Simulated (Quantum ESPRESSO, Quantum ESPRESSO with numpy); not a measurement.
## Ga4AsP3 (ordered alloy, x = 0.75, cubic ordering, run in its primitive cell, cell built by hand): Seebeck coefficient, 900 K against p-type doping, fitted and tested on a withheld row

The structure was built from a prototype and need not be the compound's stable phase.

System: Ga4AsP3 (ordered alloy, x = 0.75, cubic ordering, run in its primitive cell, cell built by hand), 3 P, 1 As and 4 Ga in the cell, space group P-43m. Cell as run: a = 5.485, b = 5.485, c = 5.485 Å, angles 90.0, 90.0, 90.0°, 8 atoms.

Method: DFT PBEsol, scalar-relativistic, plane waves, GBRV ultrasoft pseudopotentials (Quantum ESPRESSO 7.5). Settings shared by all rows: cutoff 45 Ry. The valence top is 3-fold degenerate, so holes have several branches whose masses depend on direction. Spin–orbit coupling, left out here, would split a branch off, which lowers the hole density of states and the p-type Seebeck coefficient. Semilocal functionals usually give gaps that are too small, and light masses that are too light along with them. Spin–orbit coupling is left out, which can shift and split bands of the heavier elements.

Mean of the diagonal.

The table, with one value held back:

```csv
p-type doping (cm⁻³),"Seebeck coefficient, 900 K (μV/K)"
1.000e17,581.3
1.000e18,674.7
3.000e18,584.8
1.000e19,481.9
3.000e19,?
1.000e20,287.1
3.000e20,199.8
1.000e21,117.2
```

Q: Choose a law, fit it, and give the withheld Seebeck coefficient, 900 K (p-type doping = 3.000e19 cm⁻³).

**Law.** For a non-degenerate semiconductor the Seebeck coefficient moves by (k/e) ln 10 = 198 μV/K for each decade of carriers, a straight line in log10 n. Only rows with |S| over 200 μV/K (a picked bound, near the onset of degeneracy) and past any maximum of |S| are used. In symbols, S = c0 + c1 log10 n, with Seebeck coefficient, 900 K in μV/K.

**Fit.** Least squares on 3 rows: the means are 19.159 for log10 n and 451.267 for the value; the sums about the means are Sxx = 1.19769 and Sxy = -234.005. So c1 = Sxy/Sxx = -195.381 and c0 = 451.267 − c1 × 19.159 = 4194.56.

```
p-type doping (cm⁻³)  log10 n  computed     fit  computed − fit
            3.000e18   18.477     584.8  584.51            0.29
            1.000e19       19     481.9  482.32           -0.42
            1.000e20       20     287.1  286.94            0.16
```

The slope is -195 μV/K a decade, 98 % of the non-degenerate 198.

**Prediction.** At p-type doping = 3.000e19 cm⁻³, log10 n = 19.477, so the law predicts 389.12 μV/K. The computed value is 388.1 μV/K, 1.02 below the prediction (0.3 % of it). The row lies between fitted rows, so this is an interpolation.

Wall times in the study that this comes from, which may hold more runs than are used here (Quantum ESPRESSO's pw.x, PBEsol, Ga4AsP3, 8 atoms, cutoff 45 Ry), all on 4 MPI ranks of Arm Neoverse V1, shared host:

| run | k-mesh | dense mesh | runs | wall time |
| --- | --- | --- | --- | --- |
| SCF | 4×4×4 | – | 2 | 40 to 50 s each |
| cell relaxation | 4×4×4 | – | 1 | 4.1 min |
| states at fixed density | 10×10×10 | 10×10×10 | 1 | 2.3 min |
| bands at fixed density | – | – | 2 | 2.2 to 7.6 min each |

Each time is that of one step. Some steps read the files of earlier runs, which need not all be listed here.

[Launcher and loader lines and one remark on files are left out of these logs.]

[Logs are printed without paths, hosts, clocks, repeated set-up lines and the standing remarks that a program may print on its own settings, such as how far it seeks lower states.]

[Hosts, paths, dates, database ids (printed as entryN), source tags and the programs' standing remarks are cut or masked in the printed files.]
